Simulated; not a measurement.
# AlGaN2 (heterobilayer): the gap up the ladder of methods

Aim: the gap of AlGaN2 (heterobilayer) at several levels of theory on one structure, with the time that each takes.

Calculated with an electronic-structure code; density functionals, hybrids and G0W0, plane waves, PAW.

## (1) The starting structure

The cell holds 4 atoms: 1 Ga, 2 N and 1 Al. Its edges and angles: a = 3.143 Å, b = 3.143 Å, c = 30.900 Å, α = 90.0°, β = 90.0°, γ = 120.0°. Regions: layer 1 (GaN-hc), 2 atoms (1 Ga and 1 N); layer 2 (AlN-hc), 2 atoms (1 Al and 1 N). Vacuum lies along c.

The structure was relaxed with PBEsol-D3(BJ). The runs that relaxed it are not among those shown. The Coulomb interaction is cut off across the vacuum.

The logs state that the PAW files were generated under PBE.

## (2) PBEsol on the 9×9×1 mesh

Levels along a band path and on the mesh show where this functional puts the band edges.

This step: DFT, PBEsol, plane waves, PAW; PAW set soft_1.

Input file input.yaml:

```yaml
crystal:
  lattice:
    - [3.1433178892, 0.0, 0.0]
    - [-1.5716589446, 2.7221931442, 0.0]
    - [0.0, 0.0, 30.9]
  atoms:
    - { symbol: Ga, position: [0.3333333333, 0.6666666667, 0.4384455053] }
    - { symbol: "N", position: [0.6666666667, 0.3333333333, 0.4377998544] }
    - { symbol: Al, position: [0.3333333333, 0.6666666667, 0.5618777573] }
    - { symbol: "N", position: [0.6666666667, 0.3333333333, 0.5622001456] }
  periodic: [true, true, false]
kpoints:
  mp_grid: { grid: [9, 9, 1] }
  band_path:
    path:
      - [0, 0, 0]
      - [0.5, 0, 0]
      - [0.3333333333333, 0.3333333333333, 0]
      - [0, 0, 0]
    npoints: 10
hamiltonian:
  xc: pbesol
  pseudopotentials: { kind: paw, paw: { folder: soft_1 }, xc_functional: pbe }
scf:
  occupations: { method: fermi_dirac, width: 0.02 }
  n_extra_bands: 5
output:
  eigenvalues: true
  write_density: true
  write_potential: true
  elf: true
  volumetric_format: npy
```

Run with:

```console
$ dft run input.yaml --threads 8 --pin off --max-ram 17510MiB --backend cpu --events-out ev --progress --plain --runs-dir out
```

Numbers of over 12 decimals in the logs are rounded to 6 here.

Output:

```text
scf.n_extra_bands = 5 over 13 filled bands (N_el = 26.0): the run solves 18 bands
Engine: dft, aarch64-unknown-linux-gnu
Pseudopotentials: kind: paw
Pseudopotential: Ga, paw, valence charge 13, recommended cutoff 420 eV (normal), soft_1/Ga.paw
Pseudopotential: N, paw, valence charge 5, recommended cutoff 420 eV (normal), soft_1/N.paw
Pseudopotential: Al, paw, valence charge 3, recommended cutoff 420 eV (normal), soft_1/Al.paw
Functional definition: PBEsol
  exchange = pbesol_x
  correlation = pbesol_c
Crystal: 4 atoms, lattice volume = 264.403 Å³
Basis set: ecut = 420 eV, 5119 PW (Γ)
Bands: 18, of which v1, the nominal top of the filled ones, is band 13 counted from 1 (12 counted from 0)
Symmetry: 6 space group operations
Space group: P3m1 (ITA 156), of the structure as read, at distance tolerance 6.4e-5 Å
k-points: 12 of 81 (time reversal used)
Non-local potential: Ga, projectors of the file, l = 0: 2, l = 1: 2, l = 2: 3, l = 3: 1
Non-local potential: N, projectors of the file, l = 0: 2, l = 1: 2, l = 2: 1
Non-local potential: Al, projectors of the file, l = 0: 2, l = 1: 2, l = 2: 1
PAW form: soft (Blöchl's): semilocal exchange-correlation on the pseudo side does not see the compensation charge
PAW frozen core: Ga, regenerated for the run's functional, and the local potential with it (the file was generated under x = pbe(κ = 0.804, μ = 0.219515), c = pbe(β = 0.066725))
PAW frozen core: N, regenerated for the run's functional, and the local potential with it (the file was generated under x = pbe(κ = 0.804, μ = 0.219515), c = pbe(β = 0.066725))
PAW frozen core: Al, regenerated for the run's functional, and the local potential with it (the file was generated under x = pbe(κ = 0.804, μ = 0.219515), c = pbe(β = 0.066725))
PAW one-centre angular grid: Ga, 590 points (default); XC on 64 Gauss nodes
PAW one-centre angular grid: N, 110 points (default); XC on 64 Gauss nodes
PAW one-centre angular grid: Al, 110 points (default); XC on 64 Gauss nodes
Initial wavefunctions: pseudopotential atomic-orbital guess
Functional: x = pbesol(κ = 0.804, μ = 0.123457), c = pbesol(β = 0.046)
SCF iter   1: F=—  HF=-5032.787490 eV  |F-HF|=—  |Δ(HF+E_count)|=         —  Δρ=7.64e-2  dr2=2.08e1  ethr=3.10e-3  ⟨swp⟩=11.2  Hψ=1749  notcnv=0
preconditioner: auto → Resta (q_TF=auto, 1.854 Å⁻¹)  ε∞=1.6  [insulator: Δε(μ)=4.084 eV  Ē_g=15.213 eV  σ=0.020 eV  W_gap=1.00  n_scr=18 (ndim 8)  ℏωp=11.6 eV  f_vac=0.715  D(μ)=0.00/eV (n_scr^D=0)  ε∞_Penn≈1.6  vacuum switching on, ρ_ref=1.7e-2 e/Å³]
SCF iter   2: F=—  HF=-5027.517182 eV  |F-HF|=—  |Δ(HF+E_count)|=    5.27e0  Δρ=4.16e-2  dr2=2.92e0  ethr=3.10e-3  ⟨swp⟩=4.9  Hψ=722  notcnv=0  defer=12
SCF iter   3: F=—  HF=-5026.766134 eV  |F-HF|=—  |Δ(HF+E_count)|=   7.51e-1  Δρ=1.20e-2  dr2=2.71e-1  ethr=3.10e-3  ⟨swp⟩=3.0  Hψ=575  notcnv=0  defer=12
SCF iter   4: F=—  HF=-5026.721910 eV  |F-HF|=—  |Δ(HF+E_count)|=   4.42e-2  Δρ=4.30e-3  dr2=4.50e-2  ethr=1.04e-3  ⟨swp⟩=4.3  Hψ=517  notcnv=0  defer=12
SCF iter   5: F=—  HF=-5026.699796 eV  |F-HF|=—  |Δ(HF+E_count)|=   2.21e-2  Δρ=1.06e-3  dr2=3.03e-3  ethr=1.73e-4  ⟨swp⟩=4.2  Hψ=629  notcnv=0  defer=12
SCF iter   6: F=—  HF=-5026.698992 eV  |F-HF|=—  |Δ(HF+E_count)|=   8.03e-4  Δρ=3.00e-4  dr2=1.40e-4  ethr=1.17e-5  ⟨swp⟩=3.2  Hψ=497  notcnv=0  defer=12
SCF iter   7: F=—  HF=-5026.699044 eV  |F-HF|=—  |Δ(HF+E_count)|=   5.13e-5  Δρ=1.29e-4  dr2=6.04e-5  ethr=5.37e-7  ⟨swp⟩=3.1  Hψ=455  notcnv=0  defer=12
SCF iter   8: F=—  HF=-5026.699051 eV  |F-HF|=—  |Δ(HF+E_count)|=   7.69e-6  Δρ=2.30e-5  dr2=2.15e-6  ethr=2.32e-7  ⟨swp⟩=2.8  Hψ=392  notcnv=0  defer=12
SCF iter   9: F=—  HF=-5026.699052 eV  |F-HF|=—  |Δ(HF+E_count)|=   9.72e-7  Δρ=8.35e-6  dr2=4.91e-7  ethr=8.27e-9  ⟨swp⟩=3.0  Hψ=374  notcnv=0  defer=12
SCF iter  10: F=-5026.699052 eV  HF=-5026.699052 eV  |F-HF|=1.57e-8  |Δ(HF+E_count)|=   5.31e-8  Δρ=2.74e-6  dr2=2.13e-8  ethr=3.85e-10  ⟨swp⟩=13.1  Hψ=1393  notcnv=0
SCF 1 converged in 10 iterations: F = -5026.699052 eV  dr2 = 2.13e-8
[...]
NSCF: frozen V_eff on 31 k-points
WARN: The output density's exchange-correlation potential varies sharply where the density is thin. Do not read a vacuum level from v_tot or v_xc, or from such a field of the output density. On a cell that repeats whose density bears no net charge and no dipole along the vacuum's axis use v_es (v_loc + v_h of the components); under efield.dipole_correction with no amplitude use v_es + v_field, which holds any externa [...]
SCF converged after 10 iterations
Free energy (F): -5026.699052 eV
Harris-Foulkes:  -5026.699052 eV  (|F-HF|=1.57e-8)
Internal energy: -5026.699052 eV  (E = F + TS)
E sigma→0 (E₀):  -5026.699052 eV
Fermi energy:    -4.234444 eV
--- Per-component energies (eV) ---
  E_band       = -352.987130
  E_kinetic    = 391.948223
  E_local      = -43058.958260  (includes V_loc(G=0)·N_el)
  E_nonlocal   = -9.564526
  E_hartree    = 21506.518676
  E_xc         = -216.747080
  E_vxc        = -233.527300  (∫ρ·V_xc dr)
  E_paw        = -2658.262321  (= ΣΔE_a)
  E_vpaw       = -455.926042  (= ΣTr[D̂ρ^β])
  E_aug_tail   = 0.001460  (compensation charges beyond the density's cutoff)
  E_ewald      = 19017.426459
  E_core_change = 0.938316  (= ΣΔE_core)
  E_smearing   = -0.000000  (= −TS)
  E_closure    = 0.000000  (closes the sum)
  Σ components = -5026.699052   (vs F -5026.699052, Δ=0.00e0)
--- Band table (eV; the first three rows and the last of 12) ---
  k-point 0: bands = [... 9 lower, -6.1920, -6.1920, -5.5899, -5.5899, -3.2213, -1.8707 (-1.8707°), -0.2968 (-0.3077°), -0.0028, ... 1 higher]
  k-point 1: bands = [... 9 lower, -6.8411, -6.5777, -6.2898, -5.8612, -2.6052, -1.3836 (-1.3836°), -0.1135 (-0.1204°), 0.3093, ... 1 higher]
  k-point 2: bands = [... 9 lower, -7.6998, -6.8010, -6.5276, -6.4829, -1.6515, -0.5578 (-0.5578°), 0.1261 (0.1257°), 1.1049, ... 1 higher]
  k-point 11: bands = [... 9 lower, -9.3219, -9.0795, -5.6431, -5.2615, -0.9499, 0.9587, 2.0696, 2.1437, ... 1 higher]
  ° read free of the cell's end (the report's vacuum.weakly_bound_levels)
```

The job ended after 2.6 s (8 threads of Arm Neoverse V1, shared host; peak memory 0.63 GiB; 18 s of CPU time).

Numbers from this step:

```yaml
filled_bands: 13
gap: 2.040 eV
valence_top_at: K
conduction_bottom_at: Γ
least_direct_gap: 2.369 eV
cell_height: 30.90 Å
thickness_between_outer_atoms: 3.844 Å
ionisation_potential_top_face: 5.257 eV
electron_affinity_top_face: 3.217 eV
```

Over mesh and path the gap is 2.040 eV, from k = (0.333, 0.333, 0.000) to k = Γ. The least direct gap found is 2.369 eV, at k = Γ. The program's warnings for this run: xc potential rough in thin density.

## (3) PBEsol+SOC on the 9×9×1 mesh

This run has two-component orbitals with spin-orbit coupling.

This step: DFT, PBEsol with spin-orbit coupling, plane waves, PAW; PAW set soft_1.

Input file input.yaml:

```yaml
crystal:
  lattice:
    - [3.1433178892, 0.0, 0.0]
    - [-1.5716589446, 2.7221931442, 0.0]
    - [0.0, 0.0, 30.9]
  atoms:
    - { symbol: Ga, position: [0.3333333333, 0.6666666667, 0.4384455053] }
    - { symbol: "N", position: [0.6666666667, 0.3333333333, 0.4377998544] }
    - { symbol: Al, position: [0.3333333333, 0.6666666667, 0.5618777573] }
    - { symbol: "N", position: [0.6666666667, 0.3333333333, 0.5622001456] }
  periodic: [true, true, false]
kpoints:
  mp_grid: { grid: [9, 9, 1] }
  band_path:
    path: [[0.0, 0.0, 0.0], [0.5, 0.0, 0.0], [0.3333333333, 0.3333333333, 0.0]]
    npoints: 1
hamiltonian:
  xc: pbesol
  pseudopotentials: { kind: paw_fr, paw: { folder: soft_1 }, xc_functional: pbe }
scf:
  occupations: { method: fixed }
  n_extra_bands: 10
magnetization:
  noncollinear: true
  spin_orbit: true
output:
  eigenvalues: true
```

Output:

```text
[...]
non-collinear run that drives no moment, with spin-orbit: no starting moment large enough to seed its density (crystal.atoms[].spin), no starting occupations that ask for one, no magnetisation constraint and no magnetic field, so the semilocal B_xc is pinned to zero
Crystal: 4 atoms, lattice volume = 264.403 Å³
Basis set: ecut = 420 eV, 5119 PW (Γ)
Bands: 36, of which v1, the nominal top of the filled ones, is band 26 counted from 1 (25 counted from 0)
Symmetry: 6 space group operations + 6 with time reversal
[...]
k-points: 12 of 81 (time reversal used)
Projection manifold: j_resolved (fully-relativistic pseudo-atomic orbitals)
[...]
site 3: m = (+0.0000, +0.0000, +0.0000) μB, |m| = 0.0000 μB  (R = 0.75 Å)
Free energy (F): -5026.777822 eV
[...]
Internal energy: -5026.777822 eV  (E = F + TS)
E sigma→0 (E₀):  -5026.777822 eV
Fermi energy:    -5.259523 eV
[...]
--- Band table (eV; the first three rows and the last of 12) ---
  k-point 0: bands = [... 22 lower, -5.5950, -5.5950, -5.5858, -5.5858, -3.2211, -3.2211, -1.8706 (-1.8706°), -1.8706 (-1.8706°), ... 6 higher]
  k-point 1: bands = [... 22 lower, -6.2898, -6.2898, -5.8617, -5.8615, -2.6052, -2.6051, -1.3839 (-1.3839°), -1.3833 (-1.3833°), ... 6 higher]
  k-point 2: bands = [... 22 lower, -6.5276, -6.5276, -6.4833, -6.4831, -1.6523, -1.6507, -0.5597 (-0.5597°), -0.5561 (-0.5561°), ... 6 higher]
  k-point 11: bands = [... 22 lower, -5.6452, -5.6412, -5.2638, -5.2595, -0.9515, -0.9504, 0.9575, 0.9586, ... 6 higher]
  ° read free of the cell's end (the report's vacuum.weakly_bound_levels)
  °? not known for the slab's own: over its row's bound_up_to_ev there, or no deeper under its free states than its continued_xc_part_ev in size
[key lines of the parts left out:]
SCF converged after 10 iterations
Magnetization: |M| = 0.0000 μB,  M = (+0.0000, +0.0000, +0.0000) μB
```

Run time: 8.7 s. Hardware: 8 threads; peak memory 1.7 GiB.

This step gave:

| Item | Value |
| --- | --- |
| gap | 2.038 eV |
| valence top at | K |
| conduction bottom at | Γ |
| least direct gap | 2.365 eV |
| cell height | 30.90 Å |
| thickness between outer atoms | 3.844 Å |
| ionisation potential (top face) | 5.255 eV |
| electron affinity (top face) | 3.217 eV |

Over mesh and listed points the gap is 2.038 eV, from k = (0.333, 0.333, 0.000) to k = Γ. The least direct gap found is 2.365 eV, at k = Γ. PBEsol+SOC against PBEsol: 2.038 − 2.040 = −0.002 eV, with the same mesh, set of files (read in its fully relativistic form for the spin-orbit run) and cutoff, and both edges at the same k points. The spin-orbit run sees mesh and listed points alone, so its gap is an upper bound: the coupling can move an edge off these points, the more so as this crystal has no centre of inversion, and the change over the zone, its sign included where it is small, is not known.

## (4) HSE06 on the 6×6×1 mesh

HSE06 mixes in a quarter of exact exchange at short range.

This step: DFT, HSE06, plane waves, PAW; PAW set soft_1.

input.yaml, the sections that differ from step 3:

```yaml
kpoints:
  mp_grid: { grid: [6, 6, 1] }
  band_path:
    path: [[0.0, 0.0, 0.0], [0.5, 0.0, 0.0], [0.3333333333, 0.3333333333, 0.0]]
    npoints: 1
hamiltonian:
  xc: hse06
  pseudopotentials: { kind: paw, paw: { folder: soft_1 } }
scf:
  occupations: { method: fixed }
  n_extra_bands: 5
# crystal, output: as in step 3
# magnetization: removed
```

Output:

```text
[...]
davidson cushion auto → on  (no smearing: the cushion is to keep the highest requested band from converging to the state above it; pin scf.eigensolver.cushion to override)
Crystal: 4 atoms, lattice volume = 264.403 Å³
Basis set: ecut = 420 eV, 5119 PW (Γ)
Bands: 18, of which v1, the nominal top of the filled ones, is band 13 counted from 1 (12 counted from 0)
[... 1 set-up line as in the run before ...]
[...]
k-points: 7 of 36 (time reversal used)
[...]
k-point 0: bands = [... 9 lower, -6.9468, -6.9468, -6.1694, -6.1694, -2.6418, -1.3282, -0.1303, 0.1765, ... 1 higher]
  k-point 1: bands = [... 9 lower, -8.1390, -7.7769, -7.1691, -6.7573, -1.5794, -0.5121, 0.3389, 0.8731, ... 1 higher]
  k-point 2: bands = [... 9 lower, -7.7814, -7.5685, -7.5667, -6.8264, -0.2595, 0.4989, 0.6968, 2.2801, ... 1 higher]
  k-point 6: bands = [... 9 lower, -10.2793, -10.0239, -6.2955, -5.8725, -0.2253, 1.7281, 2.7565, 3.0680, ... 1 higher]
  the weakly bound empty levels are not read free of the cell's end (exact_exchange)
[key lines of the parts left out:]
Free energy (F): -5091.123738 eV
Fermi energy:    -5.872465 eV
```

The job ended after 31 s (8 threads; peak memory 3.2 GiB).

Numbers from this step:

```
gap                             : 3.231 eV
valence top at                  : K
conduction bottom at            : Γ
least direct gap                : 3.528 eV
ionisation potential (top face) : 5.860 eV
electron affinity (top face)    : 2.629 eV
exact-exchange fraction         : 0.25
```

Over mesh and listed points the gap is 3.231 eV, from k = (0.333, 0.333, 0.000) to k = Γ. The least direct gap found is 3.528 eV, at k = Γ. HSE06 against PBEsol: 3.231 − 2.040 = +1.191 eV. The runs also differ in mesh (9×9×1 and 6×6×1), so how much of this comes from the functional alone is not known.

## (5) G0W0@PBEsol, 6×6×1 mesh, 389 empty bands, screening to 75 eV, PAW set soft_1 files

G0W0 replaces the xc potential by a self-energy built once from the orbitals of the start. Levels are corrected in the window of bands that the input names, at points of the mesh.

This step: G0W0 on PBEsol, plane waves, PAW; PAW set soft_1.

input.yaml: that of step 4 with these lines changed.

```diff
@@ -13,12 +13,13 @@
   mp_grid: { grid: [6, 6, 1] }
-  band_path:
-    path: [[0.0, 0.0, 0.0], [0.5, 0.0, 0.0], [0.3333333333, 0.3333333333, 0.0]]
-    npoints: 1
 hamiltonian:
-  xc: hse06
-  pseudopotentials: { kind: paw, paw: { folder: soft_1 } }
+  xc: pbesol
+  pseudopotentials: { kind: paw, paw: { folder: soft_1 }, xc_functional: pbe }
 scf:
   occupations: { method: fixed }
-  n_extra_bands: 5
-output:
-  eigenvalues: true
+  convergence: { dr2_threshold: 1.0e-10 }
+gw:
+  n_empty_bands: 389
+  ecut_chi: 75.0
+  qp_bands: [v2, c2]
+  qp_kpoints: band_edges
+  screening: { model: contour_deformation }
```

Output:

```text
[...]
Crystal: 4 atoms, lattice volume = 264.403 Å³
Basis set: ecut = 420 eV, 5119 PW (Γ)
Bands: 17, of which v1, the nominal top of the filled ones, is band 13 counted from 1 (12 counted from 0)
[... 1 set-up line as in the run before ...]
[...]
k-points: 7 of 36 (time reversal used)
[...]
1    15     -0.9670    -6.2352    -2.7062    -9.8715  0.8107    -0.0178    -0.0369  root
[...]
6    12     -5.6400   -20.0545     3.0339   -16.0589  0.7400    -6.6271    -6.6016  root
     6    13     -5.2580   -20.6750     2.9919   -16.8119  0.7423    -6.1482    -6.1293  root
     6    14     -0.9481    -5.1329    -3.6207    -9.6228  0.7954    -0.0613    -0.0790  root
     6    15      0.9601    -4.9373    -3.8137    -9.7467  0.7786     1.9890     1.9558  root
[key lines of the parts left out:]
SCF converged after 13 iterations
Free energy (F): -5026.694710 eV
Fermi energy:    -5.258047 eV
```

Elapsed: 82 s, on 8 threads; peak memory 5 GiB.

Numbers from this step:

```yaml
bands_summed: 402
plane_waves_in_the_screening_matrix: 379
g0w0_gap_over_the_corrected_points: 3.789 eV
k_of_the_valence_top: 0.3333, 0.3333, 0
k_of_the_conduction_bottom: 0, 0, 0
starting_gap_on_the_mesh: 2.039 eV
z_at_the_valence_top: 0.7423
z_at_the_conduction_bottom: 0.8082
least_direct_g0w0_gap_over_the_corrected_points: 4.103 eV
```

Over 6 of 7 irreducible mesh points the G0W0 gap is 3.789 eV, from k = (0.333, 0.333, 0.000) to k = Γ. The PBEsol gap of this run on the mesh is 2.039 eV. The two states that bound the G0W0 gap lie that far apart at the start, so the correction of the gap is 3.789 − 2.039 = +1.750 eV.

## (6) All levels together

Each gap is the least one over the points named; times are wall times on shared hosts, not benchmarks. A G0W0 time includes the run's own self-consistent start. Runs with listed points see these and the mesh alone, so an edge that moves elsewhere is missed. Rows marked * are further runs, not shown as steps, whose inputs differ from the G0W0 step on the same start in the columns given; solver thresholds can differ too.

| level | mesh | files, cutoff | bands summed, screening | points | gap (eV) | valence top | conduction bottom | least direct gap (eV) | time |
| --- | --- | --- | --- | --- | --- | --- | --- | --- | --- |
| PBEsol | 9×9×1 | soft_1 PAW, 420 eV | - | mesh and path | 2.040 | (0.333, 0.333, 0.000) | Γ | 2.369 | 2.6 s |
| PBEsol+SOC | 9×9×1 | soft_1 PAW, 420 eV | - | mesh and listed points | 2.038 | (0.333, 0.333, 0.000) | Γ | 2.365 | 8.7 s |
| HSE06 | 6×6×1 | soft_1 PAW, 420 eV | - | mesh and listed points | 3.231 | (0.333, 0.333, 0.000) | Γ | 3.528 | 31 s |
| G0W0@PBEsol* | 6×6×1 | soft_1 PAW, 420 eV | 170, 41 eV | 6 of 7 irreducible mesh points | 3.598 | (0.333, 0.333, 0.000) | Γ | 3.914 | 17 s |
| G0W0@PBEsol | 6×6×1 | soft_1 PAW, 420 eV | 402, 75 eV | 6 of 7 irreducible mesh points | 3.789 | (0.333, 0.333, 0.000) | Γ | 4.103 | 82 s |

## (7) Outcome

| Property | Result |
| --- | --- |
| PBEsol, over mesh and path | 2.040 eV |
| PBEsol+SOC, over mesh and listed points | 2.038 eV |
| HSE06, over mesh and listed points | 3.231 eV |
| G0W0@PBEsol (402 bands, 6×6×1), over 6 of 7 irreducible mesh points | 3.789 eV |
| known limits | finite bands, screening cutoff and k mesh; no spin-orbit coupling in G0W0; d shells not analysed |

What this shows: The rows run from 2.038 eV (PBEsol+SOC) to 3.789 eV (G0W0@PBEsol (402 bands, 6×6×1)). They differ in mesh, bands and screening cutoff of G0W0 and the points over which the gap was sought as well as in level, so only pairs that share these are like for like. PBEsol+SOC against PBEsol: 2.038 − 2.040 = −0.002 eV, with the same mesh, set of files (read in its fully relativistic form for the spin-orbit run) and cutoff, and both edges at the same k points. The spin-orbit run sees mesh and listed points alone, so its gap is an upper bound: the coupling can move an edge off these points, the more so as this crystal has no centre of inversion, and the change over the zone, its sign included where it is small, is not known. G0W0@PBEsol (402 bands, 6×6×1) moves the gap of its own start on the mesh by 3.789 − 2.039 = +1.750 eV, between the same two levels. Both edges that PBEsol shows over mesh and path lie at k points where levels were corrected. Levels at other points were not corrected, so a lower G0W0 gap elsewhere in the zone is not ruled out. What spin-orbit coupling does to the G0W0 levels was not computed, so no sum with the G0W0 gap is formed. For G0W0@PBEsol: from 170 bands and 41 eV to 402 bands and 75 eV the gap moves by 3.789 − 3.598 = +0.191 eV; bands and screening cutoff rise together, so their parts are not told apart. Two runs can't test a law of convergence, so the limit is not known. The G0W0 runs are scalar-relativistic. One-shot GW is known to converge slowly in bands for compounds with shallow d shells. The cell holds Ga; the filling of the d shell and its place against the gap were not analysed here. No pair of G0W0 runs that differ in the mesh alone is shown (6×6×1 is a supercell whose nearest images lie 19 Å apart), so the error from the mesh is not known here. G0W0 is shown with one set of atomic data (soft_1 PAW), so the error from the files is not known here.

[Paths, hosts, dates, memory and timing lines, banners, echoed tables and standing remarks are left out of the program output.]

[Logs are printed without paths, hosts, clocks, repeated set-up lines and the standing remarks that a program may print on its own settings, such as how far it seeks lower states.]

[Runs of the session that timed out or met a known fault of the program may be left out.]

[Cells called generated may have been cut or substituted from an entry of the Crystallography Open Database or the Materials Project.]

[Hosts, paths, dates, database ids (printed as entryN), source tags and the programs' standing remarks are cut or masked in the printed files.]
